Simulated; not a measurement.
# Cu(110) / 5.25 Å vacuum / Cu(110) under bias

Aim: the current through Cu(110) / 5.25 Å vacuum / Cu(110) against voltage, with the density solved under bias.

Program: an electronic-structure code. Level of theory: plane-wave DFT, PBE, PAW files; density and current solved under bias between two reservoirs (Landauer), atoms on ideal sites. Results are calculated unless marked as measured.

## 1. Set-up

The cell holds 38 atoms: 38 Cu. Cell: a = 2.556 Å, b = 3.615 Å, c = 65.261 Å, α = 90.0°, β = 90.0°, γ = 90.0°. It derives from Cu. Regions: left lead, 19 atoms (19 Cu); right lead, 19 atoms (19 Cu). Vacuum lies along c.

## 2. Current against voltage

The density is solved on a 8×5 mesh with one point along the slab's normal, since vacuum closes the cell; the transmission takes a finer 16×12 mesh, because tunnelling weighs small parts of the zone. The current is taken at 300 K, and the energy step of 0.036 eV resolves that Fermi function; the density is filled with the wider smearing of 0.1 eV, which the coarser mesh needs. The outer part of each lead acts as a reservoir.

File input.yaml:

```yaml
crystal:
  lattice:
    - [2.5561627297, 0.0, 0.0]
    - [0.0, 3.61496, 0.0]
    - [0.0, 0.0, 65.2609291349]
  atoms:
    - { symbol: Cu, position: [0.0, 0.0, 0.1072617275] }
    - { symbol: Cu, position: [0.5, 0.5, 0.1268459011] }
    - { symbol: Cu, position: [0.0, 0.0, 0.1464300747] }
    - { symbol: Cu, position: [0.5, 0.5, 0.1660142483] }
    - { symbol: Cu, position: [0.0, 0.0, 0.1855984219] }
    - { symbol: Cu, position: [0.5, 0.5, 0.2051825955] }
    - { symbol: Cu, position: [0.0, 0.0, 0.2247667691] }
    - { symbol: Cu, position: [0.5, 0.5, 0.2443509427] }
    - { symbol: Cu, position: [0.0, 0.0, 0.2639351163] }
    - { symbol: Cu, position: [0.5, 0.5, 0.2835192899] }
    - { symbol: Cu, position: [0.0, 0.0, 0.3031034634] }
    - { symbol: Cu, position: [0.5, 0.5, 0.322687637] }
    - { symbol: Cu, position: [0.0, 0.0, 0.3422718106] }
    - { symbol: Cu, position: [0.5, 0.5, 0.3618559842] }
    - { symbol: Cu, position: [0.0, 0.0, 0.3814401578] }
    - { symbol: Cu, position: [0.5, 0.5, 0.4010243314] }
    - { symbol: Cu, position: [0.0, 0.0, 0.420608505] }
    - { symbol: Cu, position: [0.5, 0.5, 0.4401926786] }
    - { symbol: Cu, position: [0.0, 0.0, 0.4597768522] }
    - { symbol: Cu, position: [0.0, 0.0, 0.5402231478] }
    - { symbol: Cu, position: [0.5, 0.5, 0.5598073214] }
    - { symbol: Cu, position: [0.0, 0.0, 0.579391495] }
    - { symbol: Cu, position: [0.5, 0.5, 0.5989756686] }
    - { symbol: Cu, position: [0.0, 0.0, 0.6185598422] }
    - { symbol: Cu, position: [0.5, 0.5, 0.6381440158] }
    - { symbol: Cu, position: [0.0, 0.0, 0.6577281894] }
    - { symbol: Cu, position: [0.5, 0.5, 0.677312363] }
    - { symbol: Cu, position: [0.0, 0.0, 0.6968965366] }
    - { symbol: Cu, position: [0.5, 0.5, 0.7164807101] }
    - { symbol: Cu, position: [0.0, 0.0, 0.7360648837] }
    - { symbol: Cu, position: [0.5, 0.5, 0.7556490573] }
    - { symbol: Cu, position: [0.0, 0.0, 0.7752332309] }
    - { symbol: Cu, position: [0.5, 0.5, 0.7948174045] }
    - { symbol: Cu, position: [0.0, 0.0, 0.8144015781] }
    - { symbol: Cu, position: [0.5, 0.5, 0.8339857517] }
    - { symbol: Cu, position: [0.0, 0.0, 0.8535699253] }
    - { symbol: Cu, position: [0.5, 0.5, 0.8731540989] }
    - { symbol: Cu, position: [0.0, 0.0, 0.8927382725] }
kpoints:
  mp_grid: { grid: [8, 5, 1] }
hamiltonian:
  xc: pbe
scf:
  occupations: { method: fermi_dirac, width: 0.1 }
  max_iter: 80
output:
  current_voltage:
    leads: [[8, 10], [27, 29]]
    bias: [0.3, 0.6, 1.0, 1.5, 2.0]
    kmesh: [16, 12]
    de: 0.036
    electrode_ends: [18, 19]
  write_potential: true
  write_density: true
  volumetric_format: npy
  elf: true
```

Command:

```console
$ dft run input.yaml --threads 4 --pin off --max-ram 15360MiB --backend cpu --events-out ev --progress --plain --runs-dir out
```

Numbers of over 12 decimals in the logs are rounded to 6 here.

The program printed:

```text
Engine: dft, aarch64-unknown-linux-gnu
Pseudopotentials: kind: paw
Pseudopotential: Cu, paw, valence charge 19, recommended cutoff 420 eV (normal), Cu.paw
Functional definition: PBE
  parameter kappa = 0.804
  parameter beta = 0.066725
  exchange = pbe_x(kappa = kappa, mu = beta*pi^2/3)
  correlation = pbe_c(beta = beta)
Crystal: 38 atoms, lattice volume = 603.039 Å³
Basis set: ecut = 420 eV, 11839 PW (Γ)
Bands: 434, of which v1, the nominal top of the filled ones, is band 361 counted from 1 (360 counted from 0)
Symmetry: 8 space group operations
Space group: Pmmm (ITA 47), of the structure as read, at distance tolerance 8.4e-5 Å
k-points: 15 of 40
Non-local potential: Cu, projectors of the file, l = 0: 3, l = 1: 2, l = 2: 3, l = 3: 1
PAW form: soft (Blöchl's): semilocal exchange-correlation on the pseudo side does not see the compensation charge
PAW one-centre angular grid: Cu, 590 points (default); XC on 64 Gauss nodes
Initial density: superposition of atomic densities (neutral atoms: chi_scale 0, normalization atom), corrected by the library's trained network
Initial wavefunctions: pseudopotential atomic-orbital guess
Functional: x = pbe(κ = 0.804, μ = 0.219515), c = pbe(β = 0.066725)
SCF iter   1: F=—  HF=-251752.887693 eV  |F-HF|=—  |Δ(HF+E_count)|=         —  Δρ=3.00e-3  dr2=2.06e0  ethr=1.77e-3  ⟨swp⟩=5.9  Hψ=24109  notcnv=0  defer=275
preconditioner: auto → LDOS  [metal: Δε(μ)=0.017 eV  Ē_g=9.445 eV  σ=0.100 eV  W_gap=0.04  n_scr=206 (ndim 8)  ℏωp=30.9 eV  f_vac=0.240  D(μ)=13.94/eV (n_scr^D=88)  β→1.0]
SCF iter   2: F=—  HF=-251752.864967 eV  |F-HF|=—  |Δ(HF+E_count)|=   2.27e-2  Δρ=2.81e-3  dr2=3.09e-2  ethr=2.86e-4  ⟨swp⟩=1.7  Hψ=7704  notcnv=0  defer=650
SCF iter   3: F=—  HF=-251752.864757 eV  |F-HF|=—  |Δ(HF+E_count)|=   2.10e-4  Δρ=2.41e-3  dr2=2.16e-2  ethr=4.28e-6  ⟨swp⟩=2.7  Hψ=10827  notcnv=0  defer=650
SCF iter   4: F=—  HF=-251752.861308 eV  |F-HF|=—  |Δ(HF+E_count)|=   3.45e-3  Δρ=5.34e-4  dr2=1.86e-3  ethr=2.99e-6  ⟨swp⟩=2.0  Hψ=10637  notcnv=0  defer=650
SCF iter   5: F=—  HF=-251752.861261 eV  |F-HF|=—  |Δ(HF+E_count)|=   4.75e-5  Δρ=2.20e-4  dr2=1.90e-4  ethr=2.58e-7  ⟨swp⟩=2.5  Hψ=10026  notcnv=0  defer=650
SCF iter   6: F=—  HF=-251752.861226 eV  |F-HF|=—  |Δ(HF+E_count)|=   3.49e-5  Δρ=7.24e-5  dr2=2.88e-5  ethr=2.63e-8  ⟨swp⟩=2.5  Hψ=9567  notcnv=0  defer=650
SCF iter   7: F=—  HF=-251752.860730 eV  |F-HF|=—  |Δ(HF+E_count)|=   4.96e-4  Δρ=4.55e-5  dr2=9.30e-6  ethr=3.99e-9  ⟨swp⟩=2.8  Hψ=9523  notcnv=0  defer=642
SCF iter   8: F=—  HF=-251752.860729 eV  |F-HF|=—  |Δ(HF+E_count)|=   1.02e-6  Δρ=1.36e-5  dr2=1.27e-6  ethr=1.29e-9  ⟨swp⟩=2.1  Hψ=8795  notcnv=0  defer=642
SCF iter   9: F=—  HF=-251752.860729 eV  |F-HF|=—  |Δ(HF+E_count)|=   5.78e-7  Δρ=1.06e-5  dr2=4.23e-7  ethr=1.75e-10  ⟨swp⟩=2.6  Hψ=9368  notcnv=0  defer=642
SCF iter  10: F=-251752.860729 eV  HF=-251752.860729 eV  |F-HF|=1.88e-7  |Δ(HF+E_count)|=   1.25e-7  Δρ=4.47e-6  dr2=9.59e-8  ethr=1.39e-11  ⟨swp⟩=11.1  Hψ=35195  notcnv=0
SCF 1 converged in 10 iterations: F = -251752.860729 eV  dr2 = 9.59e-8
  greatest PAW one-centre occupation: 1.000 electrons in one spin orbital (limit 2), on the Cu atom at site 19 (counted from 0), in its partial waves of l = 0
bias +0 V, iteration  1: dr2 6.78e-2 eV, mean Fermi level 11.3960 eV
bias +0 V, iteration  2: dr2 4.92e-3 eV, mean Fermi level 11.3934 eV
bias +0 V, iteration  3: dr2 1.91e-3 eV, mean Fermi level 11.3975 eV
bias +0 V, iteration  4: dr2 2.20e-4 eV, mean Fermi level 11.3967 eV
bias +0 V, iteration  5: dr2 3.61e-5 eV, mean Fermi level 11.3971 eV
bias +0 V, iteration  6: dr2 1.76e-6 eV, mean Fermi level 11.3969 eV
bias +0 V, iteration  7: dr2 7.45e-7 eV, mean Fermi level 11.3970 eV
bias +0 V, iteration  8: dr2 1.31e-7 eV, mean Fermi level 11.3970 eV
bias +0 V, iteration  9: dr2 4.04e-8 eV, mean Fermi level 11.3970 eV
bias +0.3 V, iteration  1: dr2 7.69e1 eV, mean Fermi level 11.4030 eV
bias +0.3 V, iteration  2: dr2 2.51e1 eV, mean Fermi level 11.3970 eV
bias +0.3 V, iteration  3: dr2 4.26e-3 eV, mean Fermi level 11.4013 eV
bias +0.3 V, iteration  4: dr2 1.88e-3 eV, mean Fermi level 11.3970 eV
bias +0.3 V, iteration  5: dr2 6.49e-5 eV, mean Fermi level 11.3972 eV
bias +0.3 V, iteration  6: dr2 1.89e-5 eV, mean Fermi level 11.3969 eV
bias +0.3 V, iteration  7: dr2 1.92e-6 eV, mean Fermi level 11.3970 eV
bias +0.3 V, iteration  8: dr2 1.11e-6 eV, mean Fermi level 11.3969 eV
bias +0.3 V, iteration  9: dr2 4.35e-8 eV, mean Fermi level 11.3969 eV
bias +0.6 V, iteration  1: dr2 2.03e-5 eV, mean Fermi level 11.3968 eV
bias +0.6 V, iteration  2: dr2 7.07e-6 eV, mean Fermi level 11.3967 eV
bias +0.6 V, iteration  3: dr2 1.39e-6 eV, mean Fermi level 11.3968 eV
bias +0.6 V, iteration  4: dr2 6.06e-8 eV, mean Fermi level 11.3967 eV
bias +1 V, iteration  1: dr2 6.15e-5 eV, mean Fermi level 11.3968 eV
bias +1 V, iteration  2: dr2 2.14e-5 eV, mean Fermi level 11.3966 eV
bias +1 V, iteration  3: dr2 1.63e-5 eV, mean Fermi level 11.3965 eV
bias +1 V, iteration  4: dr2 6.40e-7 eV, mean Fermi level 11.3964 eV
bias +1 V, iteration  5: dr2 5.09e-8 eV, mean Fermi level 11.3964 eV
bias +1.5 V, iteration  1: dr2 1.60e-3 eV, mean Fermi level 11.3967 eV
bias +1.5 V, iteration  2: dr2 3.46e-4 eV, mean Fermi level 11.3962 eV
bias +1.5 V, iteration  3: dr2 1.63e-4 eV, mean Fermi level 11.3958 eV
bias +1.5 V, iteration  4: dr2 3.85e-6 eV, mean Fermi level 11.3956 eV
bias +1.5 V, iteration  5: dr2 9.36e-7 eV, mean Fermi level 11.3955 eV
bias +1.5 V, iteration  6: dr2 3.42e-7 eV, mean Fermi level 11.3955 eV
bias +1.5 V, iteration  7: dr2 6.13e-8 eV, mean Fermi level 11.3954 eV
bias +2 V, iteration  1: dr2 5.14e-2 eV, mean Fermi level 11.3955 eV
bias +2 V, iteration  2: dr2 1.18e-2 eV, mean Fermi level 11.3945 eV
bias +2 V, iteration  3: dr2 3.06e-3 eV, mean Fermi level 11.3931 eV
bias +2 V, iteration  4: dr2 9.12e-5 eV, mean Fermi level 11.3935 eV
bias +2 V, iteration  5: dr2 3.15e-5 eV, mean Fermi level 11.3930 eV
bias +2 V, iteration  6: dr2 6.50e-6 eV, mean Fermi level 11.3929 eV
bias +2 V, iteration  7: dr2 4.22e-6 eV, mean Fermi level 11.3930 eV
bias +2 V, iteration  8: dr2 4.92e-7 eV, mean Fermi level 11.3930 eV
bias +2 V, iteration  9: dr2 9.24e-8 eV, mean Fermi level 11.3930 eV
transmission: 204 of 2016 steps passed
transmission: 404 of 2016 steps passed
[...]
transmission: 2205 of 2205 steps passed
WARN: The output density's exchange-correlation potential varies sharply where the density is thin. Do not read a vacuum level from v_tot or v_xc, or from such a field of the output density. On a cell that repeats whose density bears no net charge and no dipole along the vacuum's axis use v_es (v_loc + v_h of the components); under efield.dipole_correction with no amplitude use v_es + v_field, which holds any externa [...]
SCF converged after 10 iterations
Free energy (F): -251752.860729 eV
Harris-Foulkes:  -251752.860729 eV  (|F-HF|=1.88e-7)
Internal energy: -251752.409209 eV  (E = F + TS)
E sigma→0 (E₀):  -251752.634969 eV
Entropy (-TS):   -0.451521 eV (-11.882 meV/atom)
Fermi energy:    11.391165 eV
--- Per-component energies (eV) ---
  E_band       = -17492.000770
  E_kinetic    = 11392.560979
  E_local      = -1815488.293150  (includes V_loc(G=0)·N_el)
  E_nonlocal   = 14832.771784
  E_hartree    = 896676.911876
  E_xc         = -3394.338214
  E_vxc        = -4379.488191  (∫ρ·V_xc dr)
  E_paw        = -63207.414525  (= ΣΔE_a)
  E_vpaw       = -17203.428862  (= ΣTr[D̂ρ^β])
  E_aug_tail   = 0.010907  (compensation charges beyond the density's cutoff)
  E_ewald      = 707435.381134
  E_smearing   = -0.451521  (= −TS)
  E_closure    = -0.000000  (closes the sum)
  Σ components = -251752.860729   (vs F -251752.860729, Δ=0.00e0)
--- Band table (eV; the first three rows and the last of 15) ---
  k-point 0: bands = [... 357 lower, 9.9844, 10.2295, 10.2758, 10.6856, 10.7494, 11.2981, 11.3899, 12.0940, ... 69 higher]
  k-point 1: bands = [... 357 lower, 9.9445, 10.1820, 10.2186, 10.6793, 10.7363, 10.9658, 10.9661, 11.3498, ... 69 higher]
  k-point 2: bands = [... 357 lower, 9.8844, 9.9232, 9.9232, 9.9232, 9.9232, 9.9341, 9.9373, 9.9991, ... 69 higher]
  k-point 14: bands = [... 357 lower, 12.3826, 12.9884, 12.9927, 13.0649, 13.0665, 13.6969, 13.7030, 13.7770, ... 69 higher]
--- Current–voltage curve ---
  leads      : [8, 10] from 7.00 to 30.01 and [27, 29] from 35.26 to 58.26 Å, reservoirs outside 21.64 and 43.62
  electrodes : end at 30.01 and 35.26 Å
  density    : 446 bands, filled at a thermal energy of 1.000e-1 eV; current at 300 K
  bias (V)   current (A)   every other point   every other energy   edges, levels   drop (V)   electrons moved   misfit (meV)   iterations
        +0      0.0000e0            0.0000e0             0.0000e0        0.0000e0     +0.000            0.00e0           52.6   9
      +0.3     6.4224e-7           6.5808e-7            6.4237e-7      2.6977e-11     +0.296           5.38e-3           52.9   9
      +0.6     1.3302e-6           1.3812e-6            1.3310e-6      2.4034e-11     +0.592           1.08e-2           53.3   4
        +1     2.2381e-6           2.2442e-6            2.2390e-6      2.5083e-11     +0.987           1.79e-2           53.8   5
      +1.5     3.3974e-6           3.3231e-6            3.3971e-6       1.5556e-8     +1.480           2.67e-2           53.9   7
        +2     4.6475e-6           4.4952e-6            4.6509e-6       1.3457e-8     +1.966           3.35e-2           52.4   9
  At 0 V the conductance is 2.2121e-6 S, 2.3939e13 S/m².
```

It took 79 min on 4 threads of Arm Neoverse V1, shared host; peak memory 9.3 GiB.

In the SCF lines HF is the Harris–Foulkes energy and dr2 the Hartree energy of the density residual, in eV; the loop may stop once dr2 is under the threshold and the program's other checks hold. Hψ counts applications of the Hamiltonian.

This step gave:

```yaml
free_energy: -251752.8607 eV
energy_at_zero_smearing: -251752.6350 eV
fermi_energy: 11.39 eV
conductance_at_0_v: 2.39e13 S/m²
conductance_at_0_v_per_cell: 0.02855 G₀
current_at_0p3_v: 6.42e-7 A
voltage_drop_at_0p3_v: 0.2961 V
current_at_0p6_v: 1.33e-6 A
voltage_drop_at_0p6_v: 0.5921 V
current_at_1_v: 2.24e-6 A
voltage_drop_at_1_v: 0.9872 V
current_at_1p5_v: 3.40e-6 A
voltage_drop_at_1p5_v: 1.480 V
current_at_2_v: 4.65e-6 A
voltage_drop_at_2_v: 1.966 V
cell_area: 9.240 Å²
```

Cell area 9.240 Å². Current through one cell, I against bias:

| bias (V) | current through one cell, I (μA) |
| --- | --- |
| 0.000 | 0 |
| 0.300 | 0.642 |
| 0.600 | 1.33 |
| 1.000 | 2.24 |
| 1.500 | 3.40 |
| 2.000 | 4.65 |

Curves for up to five of the biases; the window between the two Fermi levels is ±V/2. The transmission per spin, zone mean by energy, zero at the mean Fermi level; read off at these points:

| energy (eV) | 0 V | 0.3 V | 0.6 V | 1.5 V | 2 V |
| --- | --- | --- | --- | --- | --- |
| -1.26 | - | - | - | - | 0.0127 |
| -1.15 | - | - | - | - | 0.00796 |
| -1.04 | - | - | - | 0.0178 | 0.0150 |
| -0.97 | - | - | - | 0.0219 | 0.0188 |
| -0.86 | - | - | - | 0.0203 | 0.0243 |
| -0.76 | - | - | - | 0.0172 | 0.0255 |
| -0.65 | - | - | - | 0.0194 | 0.0223 |
| -0.54 | - | - | 0.0200 | 0.0210 | 0.0195 |
| -0.47 | - | - | 0.0190 | 0.0221 | 0.0204 |
| -0.36 | - | 0.0225 | 0.0217 | 0.0238 | 0.0229 |
| -0.25 | 0.0230 | 0.0245 | 0.0241 | 0.0255 | 0.0250 |
| -0.22 | 0.0244 | 0.0222 | 0.0251 | 0.0261 | 0.0250 |
| -0.14 | 0.0238 | 0.0202 | 0.0242 | 0.0279 | 0.0254 |
| -0.04 | 0.0274 | 0.0248 | 0.0270 | 0.0288 | 0.0270 |
| 0.00 | 0.0283 | 0.0266 | 0.0225 | 0.0299 | 0.0277 |
| 0.04 | 0.0289 | 0.0293 | 0.0287 | 0.0284 | 0.0284 |
| 0.14 | 0.0314 | 0.0315 | 0.0316 | 0.0305 | 0.0305 |
| 0.25 | 0.0355 | 0.0356 | 0.0351 | 0.0329 | 0.0318 |
| 0.36 | - | 0.0386 | 0.0377 | 0.0346 | 0.0341 |
| 0.47 | - | - | 0.0443 | 0.0353 | 0.0370 |
| 0.54 | - | - | 0.0401 | 0.0369 | 0.0387 |
| 0.65 | - | - | - | 0.0413 | 0.0400 |
| 0.76 | - | - | - | 0.0431 | 0.0429 |
| 0.86 | - | - | - | 0.0491 | 0.0408 |
| 0.97 | - | - | - | 0.0507 | 0.0434 |
| 1.04 | - | - | - | 0.0480 | 0.0463 |
| 1.15 | - | - | - | - | 0.0501 |
| 1.26 | - | - | - | - | 0.0468 |

Open channels of the leads at 0 V, zone mean against energy, zero at the Fermi level:

| energy (eV) | channels left | channels right |
| --- | --- | --- |
| -0.288 | 1.34 | 1.34 |
| -0.252 | 1.37 | 1.37 |
| -0.216 | 1.37 | 1.37 |
| -0.180 | 1.34 | 1.34 |
| -0.144 | 1.38 | 1.38 |
| -0.108 | 1.40 | 1.40 |
| -0.072 | 1.36 | 1.36 |
| -0.036 | 1.35 | 1.35 |
| 0.000 | 1.36 | 1.36 |
| 0.036 | 1.34 | 1.34 |
| 0.072 | 1.36 | 1.36 |
| 0.108 | 1.36 | 1.36 |
| 0.144 | 1.38 | 1.38 |
| 0.180 | 1.38 | 1.38 |
| 0.216 | 1.36 | 1.36 |
| 0.252 | 1.36 | 1.36 |
| 0.288 | 1.38 | 1.38 |

The Hartree potential energy less that at 0 V, planar mean by z:

| z (Å) | 0.3 V (eV) | 0.6 V (eV) | 1 V (eV) | 1.5 V (eV) | 2 V (eV) |
| --- | --- | --- | --- | --- | --- |
| 0.0 | -3.0e-4 | -0.0014 | -0.0018 | 0 | -1.0e-4 |
| 2.5 | 0.0672 | 0.134 | 0.224 | 0.338 | 0.450 |
| 5.0 | 0.132 | 0.264 | 0.440 | 0.661 | 0.880 |
| 7.5 | 0.149 | 0.299 | 0.498 | 0.746 | 0.993 |
| 10.0 | 0.149 | 0.299 | 0.498 | 0.746 | 0.993 |
| 12.5 | 0.149 | 0.298 | 0.496 | 0.743 | 0.988 |
| 15.0 | 0.149 | 0.297 | 0.495 | 0.741 | 0.983 |
| 17.5 | 0.148 | 0.296 | 0.494 | 0.739 | 0.979 |
| 20.0 | 0.148 | 0.296 | 0.493 | 0.738 | 0.975 |
| 22.5 | 0.148 | 0.296 | 0.494 | 0.739 | 0.975 |
| 25.0 | 0.148 | 0.297 | 0.494 | 0.739 | 0.976 |
| 27.5 | 0.149 | 0.297 | 0.495 | 0.738 | 0.978 |
| 30.0 | 0.148 | 0.296 | 0.492 | 0.731 | 0.966 |
| 32.5 | 0.0142 | 0.0318 | 0.0591 | 0.106 | 0.176 |
| 35.0 | -0.147 | -0.294 | -0.491 | -0.737 | -0.955 |
| 37.5 | -0.148 | -0.297 | -0.495 | -0.744 | -0.986 |
| 40.0 | -0.149 | -0.297 | -0.496 | -0.745 | -0.993 |
| 42.5 | -0.148 | -0.296 | -0.495 | -0.744 | -0.993 |
| 45.0 | -0.148 | -0.295 | -0.493 | -0.740 | -0.988 |
| 47.5 | -0.148 | -0.296 | -0.493 | -0.741 | -0.990 |
| 50.0 | -0.149 | -0.298 | -0.497 | -0.747 | -0.997 |
| 52.5 | -0.149 | -0.299 | -0.498 | -0.748 | -0.999 |
| 55.0 | -0.149 | -0.299 | -0.498 | -0.748 | -1.00 |
| 57.5 | -0.149 | -0.299 | -0.498 | -0.748 | -0.999 |
| 60.0 | -0.138 | -0.277 | -0.462 | -0.691 | -0.922 |
| 62.5 | -0.0749 | -0.151 | -0.250 | -0.372 | -0.496 |
| 65.0 | -0.00738 | -0.0155 | -0.0253 | -0.0352 | -0.0471 |

ELF in the ca plane at fractional y = 0.000, with atoms of Cu within 0.2 Å of it. It is the smooth field of the valence electrons, not physical close to the nuclei.

Ten even steps from '0' (0.00) to '9' (0.82), each cell a mean:
```
23773222377322237732223773222377311100000000
22332222233222223322222332222233211100000000
22222222222222222222222222222222222110000000
22222222222222222222222222222222222110000000
22222222222222222222222222222222222110000000
22222222222222222222222222222222211110000000
23652222365222236522223553222255311100000000
24983222499322249932224994222499421100000000
```
Columns run along c (16.0 Å, from fractional 0.72 to 0.97 of the cell), rows up along a (2.6 Å). Atoms in or near the plane, at fractional coordinates: Cu at (0.74, 0.00), Cu at (0.78, 0.00), Cu at (0.81, 0.00), Cu at (0.85, 0.00), Cu at (0.89, 0.00).

(Continued in part 2 of 2.)

[Logs are printed without paths, hosts, clocks, repeated set-up lines and the standing remarks that a program may print on its own settings, such as how far it seeks lower states.]

[Hosts, paths, dates, database ids (printed as entryN), source tags and the programs' standing remarks are cut or masked in the printed files.]
